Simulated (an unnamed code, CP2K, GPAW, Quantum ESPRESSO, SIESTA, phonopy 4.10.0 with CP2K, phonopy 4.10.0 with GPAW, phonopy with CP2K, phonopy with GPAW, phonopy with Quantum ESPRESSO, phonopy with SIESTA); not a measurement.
# GeBr2 (P-3m1): zone-centre modes from displaced atoms, part 2 of 2

Aim: the zone-centre modes of GeBr2 (P-3m1) from the forces on displaced atoms, in more than one program.

Quantum ESPRESSO 7.5; DFT LDA, plane waves, GBRV ultrasoft pseudopotentials (first level; the others are named where they enter).

So far, highest optical zone-centre mode (no LO-TO term) (cm⁻¹): step 5 (force constants by phonopy, Quantum ESPRESSO LDA (own cell)) 221; step 8 (force constants by phonopy, SIESTA LDA DZP (own cell)) 226.

## Step 12: From forces to phonons, GPAW LDA dzp

Input file phonons.py:

```python
import numpy as np
import phonopy

ph = phonopy.load('phonopy_disp.yaml', produce_fc=False, is_nac=False)
f = np.load('forces.npy')
ph.forces = f - f.mean(axis=1, keepdims=True)
ph.produce_force_constants()
ph.symmetrize_force_constants()
ph.run_qpoints([[0, 0, 0]])
print('THz', np.round(ph.qpoints.frequencies[0], 3))
ph.set_irreps([0, 0, 0], degeneracy_tolerance=0.05)
ph.show_irreps()
```

Launch:

```
> python phonons.py
```

Numbers from this step:

| Item | Value |
| --- | --- |
| highest optical zone-centre mode (no LO-TO term) | 231.0 cm⁻¹ |
| lowest optical zone-centre mode | 70.12 cm⁻¹ |

No LO-TO term; unit eigenvectors of the mass-weighted matrix. The modes at Γ (shares of kinetic energy by element, %):

```
mode  frequency (cm⁻¹)  Ge %  Br %
   1               0.0    31    69
   2               0.0    31    69
   3               0.0    31    69
   4              70.1    69    31
   5              70.1    69    31
   6             101.7     0   100
   7             101.7     0   100
   8             135.3     0   100
   9             231.0    69    31
```

Displacements in mode 4 (70.1 cm⁻¹), the largest set to 1:
```
Ge1  1.00  0.00  0.00
Br2 -0.45  0.00  0.00
Br3 -0.45  0.00  0.00
```

Displacements in mode 7 (101.7 cm⁻¹), the largest set to 1:
```
Ge1  0.00  0.00  0.00
Br2  1.00  0.02  0.00
Br3 -1.00 -0.02  0.00
```

The highest optical mode goes from 221 cm⁻¹ in the first level to 231 cm⁻¹ in the same cell.

## Step 13: The two compared: Quantum ESPRESSO LDA GBRV ultrasoft 45 (own cell) and GPAW LDA dzp

Modes are paired by rank here, not by symmetry.

Numbers from this step:

| Property | Result |
| --- | --- |
| root-mean-square difference | 9.35 cm⁻¹ |
| largest difference | 12.65 cm⁻¹ |

Mode numbers are those of the first run; the acoustic modes at Γ are left out. Frequencies side by side, by row:

```
q (reciprocal lattice)  mode  Quantum ESPRESSO LDA GBRV ultrasoft 45 (own cell) (cm⁻¹)  GPAW LDA dzp (cm⁻¹)
                 0 0 0     4                                                     82.77                70.12
                 0 0 0     5                                                     82.77                70.12
                 0 0 0     6                                                     108.4                101.7
                 0 0 0     7                                                     108.4                101.7
                 0 0 0     8                                                     132.8                135.3
                 0 0 0     9                                                     220.6                  231
```

The largest difference on the solved modes is 12.7 cm⁻¹, 5.7 % of the first level's highest frequency, between 83 and 70 cm⁻¹ as paired by rank.

## Step 14: Atoms to rest in the given cell, CP2K GFN1-xTB

The cell is kept, and the atoms are brought to rest at this level, so that the force constants belong to its own geometry. Extended tight binding keeps a minimal basis and fitted matrix elements, to save cost against DFT; its parameters were fitted to molecules.

This step: GFN1-xTB tight binding, periodic (CP2K 2026.2).

Input file relax.py:

```python
import os
import numpy as np
from ase.io import read, write
from ase.calculators.cp2k import CP2K
from ase.constraints import FixSymmetry
from ase.optimize import BFGS

INP = '''&FORCE_EVAL
 &DFT
  &QS
   METHOD xTB
   EPS_DEFAULT 1E-12
   &XTB
    GFN_TYPE 1
    DO_EWALD T
    CHECK_ATOMIC_CHARGES F
   &END
  &END
  &POISSON
   &EWALD
    EWALD_TYPE SPME
    ALPHA 1.0
    GMAX 75
   &END
  &END
  &KPOINTS
   SCHEME MONKHORST-PACK 9 9 1
   GAMMA_CENTERED T
  &END
  &SCF
   EPS_SCF 1E-6
   SCF_GUESS ATOMIC
   ADDED_MOS 8
   &DIAGONALIZATION
   &END
   &MIXING
    METHOD BROYDEN_MIXING
    ALPHA 0.2
    NBUFFER 10
   &END
   &SMEAR
    METHOD FERMI_DIRAC
    ELECTRONIC_TEMPERATURE 300
   &END
  &END
 &END
&END'''

def calculator(label):
    return CP2K(command='mpirun -n 2 cp2k.psmp -s', label=label, xc=None, basis_set=None, basis_set_file=None, potential_file=None,
                pseudo_potential=None, cutoff=None, max_scf=200, poisson_solver=None, stress_tensor=False, print_level='MEDIUM', inp=INP)

atoms = read('POSCAR')
atoms.set_constraint(FixSymmetry(atoms, symprec=1e-3))
atoms.calc = calculator('relax')
opt = BFGS(atoms, trajectory='relax.traj')
if not opt.run(fmax=0.002, steps=80):
    raise RuntimeError('relaxation not converged')
print('cell', atoms.cell.cellpar().round(4), 'volume per atom', round(atoms.get_volume() / len(atoms), 4))
```

Input file POSCAR:

```
Ge Br
 1.0000000000000000
     3.9070963783870511    0.0000000000000000    0.0000000000000000
    -1.9535481891935256    3.3836447187173637    0.0000000000000000
     0.0000000000000000    0.0000000000000000   20.0000000000000000
 Ge  Br 
   1   2
Direct
  0.0000000000000000  0.0000000000000000  0.5000000000000000
  0.3333333333333333  0.6666666666666666  0.5800936000000000
  0.6666666666666666  0.3333333333333333  0.4199064000000000
```

Launch:

```
> python relax.py
```

The steps of the relaxation:

```
step  energy less that of the first step (eV)  largest force (eV/Å)
   1                                   0.0000                0.3632
   2                                  -0.0036                0.3339
   3                                  -0.0237                0.0111
   4                                  -0.0237                0.0004
```

The atoms that moved most (Å):

```
atom     dx     dy      dz  length
 Br2  0.000  0.000   0.066   0.066
 Br3  0.000  0.000  -0.066   0.066
```

The relaxed structure:

```cif
data_structure
_symmetry_space_group_name_H-M 'P 1'
_symmetry_Int_Tables_number 1
_cell_length_a 3.9071
_cell_length_b 3.9071
_cell_length_c 20.0000
_cell_angle_alpha 90.000
_cell_angle_beta 90.000
_cell_angle_gamma 120.000
_cell_volume 264.40
loop_
_atom_site_label
_atom_site_type_symbol
_atom_site_fract_x
_atom_site_fract_y
_atom_site_fract_z
_atom_site_occupancy
Ge1 Ge 0.00000 0.00000 0.50000 1
Br2 Br 0.33333 0.66667 0.58341 1
Br3 Br 0.66667 0.33333 0.41659 1
```

The free energy falls by 7.9 meV an atom, and the optimiser's largest gradient ends at 3.7e-4 eV/Å.

## Step 15: Forces on displaced atoms, CP2K GFN1-xTB

Input file forces.py:

```python
import os
import numpy as np
from ase.io import read, write
from ase.calculators.cp2k import CP2K
from glob import glob

INP = '''&FORCE_EVAL
 &DFT
  &QS
   METHOD xTB
   EPS_DEFAULT 1E-12
   &XTB
    GFN_TYPE 1
    DO_EWALD T
    CHECK_ATOMIC_CHARGES F
   &END
  &END
  &POISSON
   &EWALD
    EWALD_TYPE SPME
    ALPHA 1.0
    GMAX 75
   &END
  &END
  &KPOINTS
   SCHEME MONKHORST-PACK 9 9 1
   GAMMA_CENTERED T
  &END
  &SCF
   EPS_SCF 1E-6
   SCF_GUESS ATOMIC
   ADDED_MOS 8
   &DIAGONALIZATION
   &END
   &MIXING
    METHOD BROYDEN_MIXING
    ALPHA 0.2
    NBUFFER 10
   &END
   &SMEAR
    METHOD FERMI_DIRAC
    ELECTRONIC_TEMPERATURE 300
   &END
  &END
 &END
&END'''

def calculator(label):
    return CP2K(command='mpirun -n 2 cp2k.psmp -s', label=label, xc=None, basis_set=None, basis_set_file=None, potential_file=None,
                pseudo_potential=None, cutoff=None, max_scf=200, poisson_solver=None, stress_tensor=False, print_level='MEDIUM', inp=INP)

forces = []
for name in sorted(glob('POSCAR-*')):
    atoms = read(name, format='vasp')
    atoms.calc = calculator(name.replace('POSCAR', 'disp'))
    forces.append(atoms.get_forces())
    print(name, 'energy', round(atoms.get_potential_energy(), 6), 'eV  largest force', round(float(abs(forces[-1]).max()), 5), 'eV/A', flush=True)
    atoms.calc.close()
np.save('forces.npy', np.array(forces))
```

POSCAR, as its differences from that of step 14:

```diff
@@ -9,3 +9,3 @@
   0.0000000000000000  0.0000000000000000  0.5000000000000000
-  0.3333333333333333  0.6666666666666666  0.5800936000000000
-  0.6666666666666666  0.3333333333333333  0.4199064000000000
+  0.3333333333333333  0.6666666666666666  0.5834114000000000
+  0.6666666666666666  0.3333333333333333  0.4165886000000000
```

Input file displace.py:

```python
import phonopy
from phonopy.interface.calculator import read_crystal_structure, write_supercells_with_displacements

cell, info = read_crystal_structure('POSCAR', interface_mode='vasp')
ph = phonopy.Phonopy(cell, supercell_matrix=[1, 1, 1], primitive_matrix='P')
ph.generate_displacements(distance=0.03)
write_supercells_with_displacements('vasp', ph.supercell, ph.supercells_with_displacements)
ph.save('phonopy_disp.yaml')
print(len(ph.supercells_with_displacements), 'displaced supercells of', len(ph.supercell), 'atoms')
```

Launch:

```
> python displace.py
> python forces.py
```

The largest force components lie between 0.11 and 0.15 eV/Å.

## Step 16: From forces to phonons, CP2K GFN1-xTB

phonons.py is that of step 12.

Launch:

```
> python phonons.py
```

Worked out from the results:

```yaml
highest_optical_zone_centre_mode_no_lo_to_term: 167.3 cm⁻¹
lowest_optical_zone_centre_mode: -142.5 cm⁻¹
```

No LO-TO term; unit eigenvectors of the mass-weighted matrix. Modes at Γ, with each element's share of the kinetic energy (negative means imaginary):

```
mode  frequency (cm⁻¹)  Ge %  Br %
   1            -142.5    69    31
   2            -142.5    69    31
   3               0.0    31    69
   4               0.0    31    69
   5               0.0    31    69
   6             105.2     0   100
   7             105.2     0   100
   8             133.8     0   100
   9             167.3    69    31
```

Displacements in mode 2 (-142.5 cm⁻¹), the largest set to 1:
```
Ge1  1.00  0.00  0.00
Br2 -0.45  0.00  0.00
Br3 -0.45  0.00  0.00
```

Displacements in mode 9 (167.3 cm⁻¹), the largest set to 1:
```
Ge1  0.00  0.00  1.00
Br2  0.00  0.00 -0.45
Br3  0.00  0.00 -0.45
```

The highest optical mode goes from 221 cm⁻¹ in the first level to 167 cm⁻¹ in the same cell, which was relaxed with LDA and not with GFN1-xTB. An imaginary mode of 142i cm⁻¹ appears.

## Step 17: Side by side: Quantum ESPRESSO LDA GBRV ultrasoft 45 (own cell) and CP2K GFN1-xTB

Numbers from this step:

```
root-mean-square difference : 131.9 cm⁻¹
largest difference          : 225.3 cm⁻¹
```

Mode numbers are those of the first run; the acoustic modes at Γ are left out. Frequencies side by side, by row:

```
q (reciprocal lattice)  mode  Quantum ESPRESSO LDA GBRV ultrasoft 45 (own cell) (cm⁻¹)  CP2K GFN1-xTB (cm⁻¹)
                 0 0 0     4                                                     82.77                -142.5
                 0 0 0     5                                                     82.77                -142.5
                 0 0 0     6                                                     108.4                 105.2
                 0 0 0     7                                                     108.4                 105.2
                 0 0 0     8                                                     132.8                 133.8
                 0 0 0     9                                                     220.6                 167.3
```

The largest difference on the solved modes is 225.3 cm⁻¹, 102 % of the first level's highest frequency, between 83 and 142i cm⁻¹ as paired by rank.

## Step 18: The ladder

Results are set side by side.

Optical modes at the zone centre, no LO-TO term. Levels:

```
                                            level  volume (Å³/atom)  highest (cm⁻¹)  median (cm⁻¹)  lowest optical (cm⁻¹)  imaginary modes
Quantum ESPRESSO LDA GBRV ultrasoft 45 (own cell)             88.14           220.6          108.4                   82.8                0
                        SIESTA LDA DZP (own cell)             89.94             226          108.4                   95.5                0
                                     GPAW LDA dzp             88.14             231          101.7                   70.1                0
                                    CP2K GFN1-xTB             88.14           167.3          105.2                 -142.5                2
```

The highest mode spans 167.3 to 231.0 cm⁻¹ over the rows.

## Step 19: What came out

```yaml
space_group_after_relaxation: P-3m1
highest_and_lowest_optical_mode_quantum_espresso_lda_gbrv_ultrasoft_45_own_cell: 221 and 83 cm⁻¹
highest_and_lowest_optical_mode_siesta_lda_dzp_own_cell: 226 and 96 cm⁻¹
highest_and_lowest_optical_mode_gpaw_lda_dzp: 231 and 70 cm⁻¹
highest_and_lowest_optical_mode_cp2k_gfn1_xtb: 167 and -142 cm⁻¹
highest_optical_zone_centre_mode_no_lo_to_term_first_level: 220.6 cm⁻¹
```

In words: With Quantum ESPRESSO LDA the optical modes of GeBr2 at the zone centre run from 83 to 221 cm⁻¹, so it is stable at Γ. In the first level's cell, GPAW LDA dzp misses Quantum ESPRESSO LDA GBRV ultrasoft 45 by 4.2 %, and CP2K GFN1-xTB, the farthest, misses it by 60 % of its highest frequency (root mean square). Each in its own relaxed cell, SIESTA LDA DZP misses Quantum ESPRESSO LDA GBRV ultrasoft 45 by 3.5 % of its highest frequency (root mean square). Of the further levels SIESTA LDA DZP (own cell) and GPAW LDA dzp stand closest, 6.9 % apart by the same measure. Imaginary modes count as negative numbers here; near zero a small change of the force constants moves a frequency far, so these shares overstate differences in soft modes and another measure could rank the levels otherwise. Where modes are paired by rank, a crossing of modes can hide larger changes than these shares show. Only CP2K GFN1-xTB has imaginary modes at the zone centre. Fitted and semiempirical models are trusted only near the systems that they were fitted to. These are harmonic frequencies at zero temperature: anharmonic shifts and linewidths and thermal expansion are left out. The sheet is repeated along c with vacuum between and no cut of the Coulomb interaction. The sheet was typed on a prototype.

[Host names and launcher messages were left out of these logs when they were recorded.]

[Logs are printed without paths, hosts, clocks, repeated set-up lines and the standing remarks that a program may print on its own settings, such as how far it seeks lower states.]

[Hosts, paths, dates, database ids (printed as entryN), source tags and the programs' standing remarks are cut or masked in the printed files.]
